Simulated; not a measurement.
# Screened interactions in OsF2 (1T sheet)

How strongly is the local Coulomb interaction screened in OsF2 (1T sheet)?

Method: non-magnetic PBEsol, then constrained RPA, plane waves, PAW.

## Step 1: The starting structure

The cell holds 3 atoms: 1 Os and 2 F. Its edges and angles: a = 3.323 Å, b = 3.323 Å, c = 28.981 Å, α = 90.0°, β = 90.0°, γ = 120.0°. Vacuum lies along c.

As a file:

```cif
data_structure
_symmetry_space_group_name_H-M 'P 1'
_symmetry_Int_Tables_number 1
_cell_length_a 3.3233
_cell_length_b 3.3233
_cell_length_c 28.9813
_cell_angle_alpha 90.000
_cell_angle_beta 90.000
_cell_angle_gamma 120.000
_cell_volume 277.19
loop_
_atom_site_label
_atom_site_type_symbol
_atom_site_fract_x
_atom_site_fract_y
_atom_site_fract_z
_atom_site_occupancy
Os1 Os 0.00000 0.00000 0.32074 1
F2 F 0.33333 0.66667 0.35033 1
F3 F 0.66667 0.33333 0.29114 1
```

The structure was relaxed with PBEsol. The structure was generated from a model, not taken from a measurement. The runs that relaxed it are not among those shown. The program's search for lower electronic states was switched off, so nothing shows that the state found is the lowest. Spin-orbit coupling is left out unless a step names it. The default PAW set here is soft_2. Its files were made with PBE. The Coulomb interaction is cut off across the vacuum.

## Step 2: PBEsol bands and orbital weights

This step: DFT, PBEsol, plane waves, PAW.

input.yaml

```yaml
crystal:
  lattice:
    - [0.0, 2.34989855, 2.34989855]
    - [2.34989855, -2.34989855, 0.0]
    - [16.73236119, 16.73236119, -16.73236119]
  atoms:
    - { symbol: Os, position: [0.0, 0.0, 0.320735268] }
    - { symbol: F, position: [0.3333333333, 0.6666666667, 0.3503296223] }
    - { symbol: F, position: [0.6666666667, 0.3333333333, 0.2911409136] }
  periodic: [true, true, false]
kpoints:
  mp_grid: { grid: [12, 12, 1] }
  band_path:
    path:
      - [0.0, 0.0, 0.0]
      - [0.5, 0.0, 0.0]
      - [0.33333333, 0.33333333, 0.0]
      - [0.0, 0.0, 0.0]
    npoints: 10
hamiltonian:
  xc: pbesol
scf:
  occupations: { method: gaussian, width: 0.08 }
  n_extra_bands: 19
  max_iter: 150
  lower_state_search: "off"
output:
  eigenvalues: true
  forces: true
  stress: true
  fatbands: true
  write_density: true
  write_potential: true
  elf: true
  volumetric_format: npy
```

On the command line:

```
$ dft run input.yaml --threads 4 --pin off --max-ram 14745MiB --backend cpu --events-out ev --progress --plain --runs-dir out
```

Numbers of over 12 decimals in the logs are rounded to 6 here.

The program printed:

```text
scf.n_extra_bands = 19 over 15 filled bands (N_el = 30.0): the run solves 34 bands
Engine: dft, aarch64-unknown-linux-gnu
Pseudopotentials: kind: paw
Pseudopotential: Os, paw, valence charge 16, recommended cutoff 420 eV (normal), Os.paw
Pseudopotential: F, paw, valence charge 7, recommended cutoff 420 eV (normal), F.paw
Functional definition: PBEsol
  exchange = pbesol_x
  correlation = pbesol_c
Crystal: 3 atoms, lattice volume = 277.189 Å³
Basis set: ecut = 420 eV, 5509 PW (Γ), exchange–correlation on 48×48×400 points (8 copies of the dense FFT grid, shifted against one another)
Bands: 34, of which v1, the nominal top of the filled ones, is band 15 counted from 1 (14 counted from 0)
Symmetry: 12 space group operations
Space group: P-3m1 (ITA 164), of the structure as read, at distance tolerance 6.5e-5 Å
k-points: 19 of 144
Non-local potential: Os, projectors of the file, l = 0: 3, l = 1: 2, l = 2: 2, l = 3: 1
Non-local potential: F, projectors of the file, l = 0: 2, l = 1: 2, l = 2: 1
PAW form: soft (Blöchl's): semilocal exchange-correlation on the pseudo side does not see the compensation charge
PAW frozen core: Os, regenerated for the run's functional, and the local potential with it (the file was generated under x = pbe(κ = 0.804, μ = 0.219515), c = pbe(β = 0.066725))
PAW frozen core: F, regenerated for the run's functional, and the local potential with it (the file was generated under x = pbe(κ = 0.804, μ = 0.219515), c = pbe(β = 0.066725))
PAW one-centre angular grid: Os, 590 points (default); XC on 64 Gauss nodes
PAW one-centre angular grid: F, 110 points (default); XC on 64 Gauss nodes
Initial density: superposition of atomic densities (neutral atoms: chi_scale 0, normalization atom), corrected by the library's trained network
Initial wavefunctions: pseudopotential atomic-orbital guess
Functional: x = pbesol(κ = 0.804, μ = 0.123457), c = pbesol(β = 0.046)
SCF iter   1: F=—  HF=-12846.576184 eV  |F-HF|=—  |Δ(HF+E_count)|=         —  Δρ=7.98e-3  dr2=1.11e-1  ethr=1.77e-3  ⟨swp⟩=9.3  Hψ=4297  notcnv=0  defer=137
preconditioner: auto → none  [insulator: Δε(μ)=0.937 eV  Ē_g=14.031 eV  σ=0.080 eV  W_gap=1.00  n_scr=16 (ndim 8)  ℏωp=9.5 eV  f_vac=0.839  D(μ)=0.00/eV (n_scr^D=0)  ε∞_Penn≈1.5]
SCF iter   2: F=—  HF=-12846.566025 eV  |F-HF|=—  |Δ(HF+E_count)|=   1.02e-2  Δρ=5.07e-3  dr2=5.08e-2  ethr=3.70e-4  ⟨swp⟩=3.1  Hψ=1241  notcnv=0  defer=263
SCF iter   3: F=—  HF=-12846.554507 eV  |F-HF|=—  |Δ(HF+E_count)|=   1.15e-2  Δρ=9.66e-4  dr2=1.54e-3  ethr=1.69e-4  ⟨swp⟩=2.9  Hψ=749  notcnv=0  defer=263
SCF iter   4: F=—  HF=-12846.556015 eV  |F-HF|=—  |Δ(HF+E_count)|=   1.51e-3  Δρ=4.02e-4  dr2=2.16e-4  ethr=5.14e-6  ⟨swp⟩=3.2  Hψ=1177  notcnv=0  defer=265
SCF iter   5: F=—  HF=-12846.556507 eV  |F-HF|=—  |Δ(HF+E_count)|=   4.92e-4  Δρ=3.23e-5  dr2=2.05e-6  ethr=7.20e-7  ⟨swp⟩=3.6  Hψ=810  notcnv=0  defer=265
SCF iter   6: F=—  HF=-12846.556375 eV  |F-HF|=—  |Δ(HF+E_count)|=   1.32e-4  Δρ=1.27e-5  dr2=1.50e-7  ethr=6.84e-9  ⟨swp⟩=3.9  Hψ=808  notcnv=0  defer=265
SCF iter   7: F=-12846.556376 eV  HF=-12846.556376 eV  |F-HF|=3.39e-8  |Δ(HF+E_count)|=   1.16e-6  Δρ=2.00e-6  dr2=7.85e-9  ethr=3.33e-10  ⟨swp⟩=36.8  Hψ=9021  notcnv=0
SCF 1 converged in 7 iterations: F = -12846.556376 eV  dr2 = 7.85e-9
  greatest PAW one-centre occupation: 1.000 electrons in one spin orbital (limit 2), on the Os atom at site 0 (counted from 0), in its partial waves of l = 0
NSCF: frozen V_eff on 31 k-points
WARN: The output density's exchange-correlation potential varies sharply where the density is thin. Do not read a vacuum level from v_tot or v_xc, or from such a field of the output density. On a cell that repeats whose density bears no net charge and no dipole along the vacuum's axis use v_es (v_loc + v_h of the components); under efield.dipole_correction with no amplitude use v_es + v_field, which holds any externa [...]
SCF converged after 7 iterations
Free energy (F): -12846.556376 eV
Harris-Foulkes:  -12846.556376 eV  (|F-HF|=3.39e-8)
Internal energy: -12846.556376 eV  (E = F + TS)
E sigma→0 (E₀):  -12846.556376 eV
Fermi energy:    -4.579455 eV
--- Per-component energies (eV) ---
  E_band       = -797.851785
  E_kinetic    = 979.346224
  E_local      = -56726.993915  (includes V_loc(G=0)·N_el)
  E_nonlocal   = 148.655611
  E_hartree    = 27813.477810
  E_xc         = -418.925281
  E_vxc        = -481.803980  (∫ρ·V_xc dr)
  E_paw        = -9267.441294  (= ΣΔE_a)
  E_vpaw       = -344.016312  (= ΣTr[D̂ρ^β])
  E_aug_tail   = 0.003782  (compensation charges beyond the density's cutoff)
  E_ewald      = 24624.987868
  E_core_change = 0.332818  (= ΣΔE_core)
  E_smearing   = -0.000000  (= −TS)
  E_closure    = -0.000000  (closes the sum)
  Σ components = -12846.556376   (vs F -12846.556376, Δ=0.00e0)
--- Forces (eV/Å), atoms counted from 1 ---
  atom   1  Os     0.00000000     0.00000000     0.00000000
  atom   2  F      0.00027168     0.00027168    -0.00027168
  atom   3  F     -0.00027168    -0.00027168     0.00027168
  max |Σ_I F_I| component: 2.33e-18 eV/Å
--- 2D stress c σ (N/m, compression-positive) ---
        0.015929      -0.007964       0.007964
       -0.007964       0.015929       0.007964
        0.007964       0.007964       0.015929
  P = ½ c Tr σ = 0.0239 N/m
--- Band table (eV; the first three rows and the last of 19) ---
  k-point 0: bands = [... 11 lower, -11.7773, -5.9499, -5.9499, -5.1626, -3.3176, -2.5248, -2.5248, -1.2158 (-1.2158°), ... 15 higher]
  k-point 1: bands = [... 11 lower, -11.7502, -5.9299, -5.8804, -5.0913, -3.2094, -2.7387, -2.5573, -1.0000 (-1.0000°), ... 15 higher]
  k-point 2: bands = [... 11 lower, -11.6805, -5.8926, -5.7040, -5.0046, -3.2472, -2.7011, -2.6377, -0.5325 (-0.5325°), ... 15 higher]
  k-point 18: bands = [... 11 lower, -12.2249, -5.5908, -5.4413, -5.4413, -3.6384, -3.6384, 1.9164, 3.1177, ... 15 higher]
  ° read free of the cell's end (the report's vacuum.weakly_bound_levels)
  °? not known for the slab's own: over its row's bound_up_to_ev there, or no deeper under its free states than its continued_xc_part_ev in size
```

Wall time 7 s (4 threads of Arm Neoverse V1, shared host); peak memory 0.64 GiB.

The column dr2 measures how far the density is from self-consistency, as an energy; F and HF (Harris–Foulkes) agree once it is small.

Numbers from this step:

```
filled bands         : 15
gap                  : 0.8425 eV
valence top at       : k = (0.100, 0.100, 0.000)
conduction bottom at : M
least direct gap     : 1.085 eV
```

The gap is indirect, with the least direct gap 0.24 eV higher.

Electronic bands along the path, in eV, zero at the Fermi level:

| point | band 12 | band 13 | band 14 | band 15 | band 16 | band 17 | band 18 | band 19 |
| --- | --- | --- | --- | --- | --- | --- | --- | --- |
| Γ | -7.20 | -1.37 | -1.37 | -0.58 | 1.26 | 2.05 | 2.05 | 3.36 |
| halfway | -7.05 | -1.28 | -0.92 | -0.48 | 0.92 | 1.86 | 2.67 | 4.66 |
| M | -7.20 | -1.24 | -0.87 | -0.67 | 0.42 | 1.82 | 5.89 | 6.22 |
| halfway | -7.32 | -1.04 | -0.94 | -0.75 | 0.55 | 1.46 | 6.12 | 6.91 |
| K | -7.65 | -1.01 | -0.86 | -0.86 | 0.94 | 0.94 | 6.50 | 7.70 |
| halfway | -7.01 | -1.13 | -0.93 | -0.56 | 0.92 | 1.51 | 3.25 | 5.00 |
| Γ | -7.20 | -1.37 | -1.37 | -0.58 | 1.26 | 2.05 | 2.05 | 3.36 |

Of the projections kept (Os 5d, F 2p), the largest for each band there; the rest of the weight can lie on other orbitals:

| point | band 12 | band 13 | band 14 | band 15 | band 16 | band 17 | band 18 | band 19 |
| --- | --- | --- | --- | --- | --- | --- | --- | --- |
| Γ | F 2p 0.99 | Os 5d 0.98 | Os 5d 0.98 | Os 5d 0.49 | Os 5d 0.34 | Os 5d 0.72 | Os 5d 0.72 | - |
| M | F 2p 0.99 | Os 5d 0.85 | Os 5d 0.95 | Os 5d 1.00 | Os 5d 0.83 | Os 5d 0.77 | F 2p 0.14 | F 2p 0.01 |
| K | F 2p 0.89 | Os 5d 0.97 | Os 5d 0.89 | Os 5d 0.89 | Os 5d 0.82 | Os 5d 0.82 | F 2p 0.13 | - |
| Γ | F 2p 0.99 | Os 5d 0.98 | Os 5d 0.98 | Os 5d 0.49 | Os 5d 0.34 | Os 5d 0.72 | Os 5d 0.72 | - |

Electrostatic potential energy in the ca plane at fractional y = 0.333, with atoms of F within 0.2 Å of it. With pseudopotentials it is smooth inside the atoms' cores, unlike the true potential.

Ten even steps from '0' (-21 eV) to '9' (0 eV), each cell a mean:
```
99999999999999999999755567899999999999999999
99999999999999999996001678999999999999999999
99999999999999999993000588999999999999999999
99999999999999999994000688999999999999999999
99999999999999999998414678899999999999999999
99999999999999999999865456899999999999999999
99999999999999999999863014789999999999999999
99999999999999999999862004789999999999999999
99999999999999999999864235799999999999999999
```
Columns run along c (16.0 Å, from fractional 0.03 to 0.58 of the cell; values clipped at the 3rd and 97th percentile), rows up along a (3.3 Å). Atoms in or near the plane, at fractional coordinates: F at (0.29, 0.67).

Valence density in the ca plane at fractional y = 0.333, with atoms of F within 0.2 Å of it. It is the smooth field of the valence electrons, not physical close to the nuclei.

Ten steps, logarithmic in the rise over the least value, from '0' (0 e/Å³) to '9' (11 e/Å³), each cell a mean:
```
00000000000000000002343322100000000000000000
00000000000000000014786321000000000000000000
00000000000000000026998411000000000000000000
00000000000000000025897411000000000000000000
00000000000000000013564321100000000000000000
00000000000000000001233332210000000000000000
00000000000000000000123433210000000000000000
00000000000000000000124443310000000000000000
00000000000000000001123333210000000000000000
```
Columns run along c (16.0 Å, from fractional 0.03 to 0.58 of the cell), rows up along a (3.3 Å). Atoms in or near the plane, at fractional coordinates: F at (0.29, 0.67).

## Step 3: Constrained RPA: Os t2g, bands v3 to v1, 6×6×1 mesh, medium accuracy

Constrained RPA screens the interaction with every transition except those inside the target bands, which a later many-body model would treat itself.

This step: constrained RPA on PBEsol, plane waves, PAW.

input.yaml, the sections that differ from step 2:

```yaml
kpoints:
  mp_grid: { grid: [12, 12, 1] }
output:
  crpa:
    kmesh: [6, 6, 1]
    target_bands: [v3, v1]
    projections: [{ species: Os, l: d, shell: 5, orbitals: [dxz, dyz, dxy] }]
  local_orbitals:
    kmesh: [12, 12, 1]
    orbitals: [{ species: Os, l: d, shell: 5, orbitals: [dxz, dyz, dxy] }]
    window: { bands: [v3, v1] }
    seedname: lo
# crystal, hamiltonian, scf: as in step 2
```

The program printed:

```text
[...]
Crystal: 3 atoms, lattice volume = 277.189 Å³
Basis set: ecut = 420 eV, 5509 PW (Γ)
Bands: 34, of which v1, the nominal top of the filled ones, is band 15 counted from 1 (14 counted from 0)
Symmetry: 12 space group operations
[...]
k-points: 19 of 144
[...]
SCF iter   1: F=—  HF=-12846.576170 eV  |F-HF|=—  |Δ(HF+E_count)|=         —  Δρ=7.97e-3  dr2=1.11e-1  ethr=1.77e-3  ⟨swp⟩=9.2  Hψ=4293  notcnv=0  defer=137
[...]
SCF iter   7: F=-12846.556449 eV  HF=-12846.556449 eV  |F-HF|=1.75e-8  |Δ(HF+E_count)|=   8.43e-7  Δρ=2.62e-6  dr2=1.37e-8  ethr=3.33e-10  ⟨swp⟩=25.8  Hψ=6460  notcnv=0
SCF 1 converged in 7 iterations: F = -12846.556449 eV  dr2 = 1.37e-8
[...]
NSCF: frozen V_eff on 22 k-points
[...]
cRPA screening: q 1/36
cRPA screening: q 2/36
cRPA screening: q 8/36 (q-point 3)
cRPA screening: q 14/36 (q-point 4)
cRPA screening: q 17/36 (q-point 8)
cRPA screening: q 23/36 (q-point 9)
cRPA screening: q 35/36 (q-point 15)
SCF converged after 7 iterations
Free energy (F): -12846.556449 eV
[...]
Internal energy: -12846.556449 eV  (E = F + TS)
E sigma→0 (E₀):  -12846.556449 eV
Fermi energy:    -4.579406 eV
[...]
--- Band table (eV; the first three rows and the last of 19) ---
  k-point 0: bands = [... 11 lower, -11.7773, -5.9498, -5.9498, -5.1626, -3.3175, -2.5247, -2.5247, -1.2151 (-1.2151°), ... 15 higher]
  k-point 1: bands = [... 11 lower, -11.7502, -5.9298, -5.8804, -5.0913, -3.2093, -2.7387, -2.5573, -0.9993 (-0.9993°), ... 15 higher]
  k-point 2: bands = [... 11 lower, -11.6805, -5.8925, -5.7040, -5.0045, -3.2471, -2.7010, -2.6377, -0.5318 (-0.5318°), ... 15 higher]
  k-point 18: bands = [... 11 lower, -12.2249, -5.5908, -5.4412, -5.4412, -3.6383, -3.6383, 1.9165, 3.1182, ... 15 higher]
  ° read free of the cell's end (the report's vacuum.weakly_bound_levels)
[...]
--- cRPA (band scheme, projected local orbitals): target bands 13..15 (1-based), 3 Wannier function(s), 6×6×1 mesh, 30 bands' worth read of 35 solved, ecut_chi 136.0 eV, v(q+G=0) probe_charge, pair densities all_electron ---
  χ-basis size per q: N_G = 973..1021
  window electrons = 6.0000, filled by tetrahedron_uncorrected; constrained ε̄⁻¹(q = 0, 0) head = 0.707817; min gauge Gram eig = 0.4856
  Kanamori averages over each shell's own Wannier functions (sites counted from 0, functions from 1):
    Site 0, 5D, 3 of 5 d orbitals (Wannier functions 1, 2, 3; wannier90's mr 2, 3, 5):
      screened: U = 4.4302 eV, U' = 3.5942 eV, J = 0.3454 eV
      screened, to within: U = 8.2e-3 eV, U' = 8.2e-3 eV, J = 6.5e-4 eV
      bare: V = 13.3147 eV, V' = 12.1225 eV, J = 0.5207 eV
  Hermiticity witness max|P − P†| over intra, direct and exchange elements: 5.33e-15 eV (screened), 2.99e-17 eV (bare)
  Reality witness max|Im| over intra, direct and exchange elements: 6.17e-17 eV (screened), 1.12e-16 eV (bare)
```

It took 64 s on 4 threads; peak memory 1.5 GiB.

This step gave:

```
U                                                 : 4.430 eV
U prime (inter-orbital)                           : 3.594 eV
J                                                 : 0.3454 eV
bare V                                            : 13.31 eV
bare J                                            : 0.5207 eV
stated bound on U                                 : 0.008141 eV
U over bare V                                     : 0.3327
electrons in the window                           : 6
head of the constrained inverse dielectric matrix : 0.7078
least eigenvalue of the projection's overlap      : 0.4856
target functions                                  : 3
bands in the sums                                 : 30
r.m.s. miss of the model bands                    : 2.23e-5 eV
width of the target bands                         : 0.9460 eV
weight of the projected orbitals in the window    : 0.8935
```

On the Os t2g shell, screening brings the on-site interaction from 13.3 eV down to U = 4.43 eV.

Kanamori averages over each shell's functions. Crpa shells, by row:

| site | element | shell | orbitals | U (eV) | U' (eV) | J (eV) | bare V (eV) | bare V' (eV) | bare J (eV) | bound on U (eV) |
| --- | --- | --- | --- | --- | --- | --- | --- | --- | --- | --- |
| 1 | Os | 5D | 3 | 4.43 | 3.594 | 0.3454 | 13.31 | 12.12 | 0.5207 | 0.008141 |

Density-density elements U_iijj, eV. U matrix, by row:

| orbital | Os1 dxz | Os1 dyz | Os1 dxy |
| --- | --- | --- | --- |
| Os1 dxz | 4.43 | 3.594 | 3.594 |
| Os1 dyz | 3.594 | 4.43 | 3.594 |
| Os1 dxy | 3.594 | 3.594 | 4.43 |

Exchange elements U_ijji, eV. J matrix, by row:

| orbital | Os1 dxz | Os1 dyz | Os1 dxy |
| --- | --- | --- | --- |
| Os1 dxz | - | 0.345 | 0.345 |
| Os1 dyz | 0.345 | - | 0.345 |
| Os1 dxy | 0.345 | 0.345 | - |

Projected local orbitals of the target window. Electronic bands along the path, in eV, zero at the Fermi level; # counts the bands kept:

| point | #1 | #2 | #3 |
| --- | --- | --- | --- |
| Γ | -1.37 | -1.37 | -0.58 |
| halfway | -1.28 | -0.92 | -0.48 |
| M | -1.24 | -0.87 | -0.67 |
| halfway | -1.04 | -0.94 | -0.75 |
| K | -1.01 | -0.86 | -0.86 |
| halfway | -1.13 | -0.93 | -0.56 |
| Γ | -1.37 | -1.37 | -0.58 |

The same for Kohn-Sham, solved directly:

| point | #1 | #2 | #3 |
| --- | --- | --- | --- |
| Γ | -1.37 | -1.37 | -0.58 |
| M | -1.24 | -0.87 | -0.67 |
| K | -1.01 | -0.86 | -0.86 |
| Γ | -1.37 | -1.37 | -0.58 |

The first set of electronic bands as a text plot (rows in eV):

```
   -0.4 |     ****                                    *****
   -0.5 |   **    **                                       **
   -0.5 |
   -0.6 | **        **                              **       ***
   -0.6 |*                                                      *
   -0.6 |
   -0.7 |             **********                  **
   -0.7 |                       ***
   -0.8 |             ****         *
   -0.8 |           **              **
   -0.8 |                 **          ***  *******
   -0.9 |                   ******      *****     **
   -0.9 |         **              **  **     **     **
   -1.0 |                           **
   -1.0 |                           *********  ***
   -1.0 |       **                 *              **  ***
   -1.1 |
   -1.1 |                         *                 **
   -1.2 |     **                **                       **
   -1.2 |                      *                      ***
   -1.2 |             *********                            **
   -1.3 |   **    ****                                   **
   -1.3 |     ****                                         **
   -1.4 |*****                                               ****
         Γ                   M           K                      Γ
```

Onsite levels, by row:

| orbital | level less Fermi level (eV) |
| --- | --- |
| Os1 dxz | -0.9101 |
| Os1 dyz | -0.9101 |
| Os1 dxy | -0.9101 |

Largest distinct elements between sites. Hoppings, by row:

| from | to | cell | distance (Å) | t (eV) |
| --- | --- | --- | --- | --- |
| Os1 dyz | Os1 dyz | 1 0 0 | 3.323 | -0.0653 |
| Os1 dxy | Os1 dxz | 0 -1 0 | 3.323 | -0.0584 |
| Os1 dyz | Os1 dyz | -2 0 0 | 6.647 | -0.0313 |
| Os1 dxz | Os1 dxz | -1 0 0 | 3.323 | 0.0173 |
| Os1 dyz | Os1 dxz | 2 1 0 | 5.756 | -0.0149 |
| Os1 dyz | Os1 dyz | 1 -1 0 | 5.756 | -0.0128 |
| Os1 dxy | Os1 dyz | 2 2 0 | 6.647 | 0.0048 |
| Os1 dxy | Os1 dxy | -2 -1 0 | 5.756 | -0.0033 |
| Os1 dxy | Os1 dxz | 1 0 0 | 3.323 | -0.0031 |
| Os1 dxz | Os1 dyz | 3 2 0 | 8.793 | -0.0028 |
| Os1 dxz | Os1 dyz | 2 -1 0 | 8.793 | -0.0024 |
| Os1 dyz | Os1 dyz | 3 0 0 | 9.97 | -0.0023 |

[end of part 1 of 2]

[Paths, hosts, dates, memory and timing lines, banners, echoed tables and standing remarks are left out of the program output.]

[Logs are printed without paths, hosts, clocks, repeated set-up lines and the standing remarks that a program may print on its own settings, such as how far it seeks lower states.]

[Runs of the session that timed out or met a known fault of the program may be left out.]

[Hosts, paths, dates, database ids (printed as entryN), source tags and the programs' standing remarks are cut or masked in the printed files.]
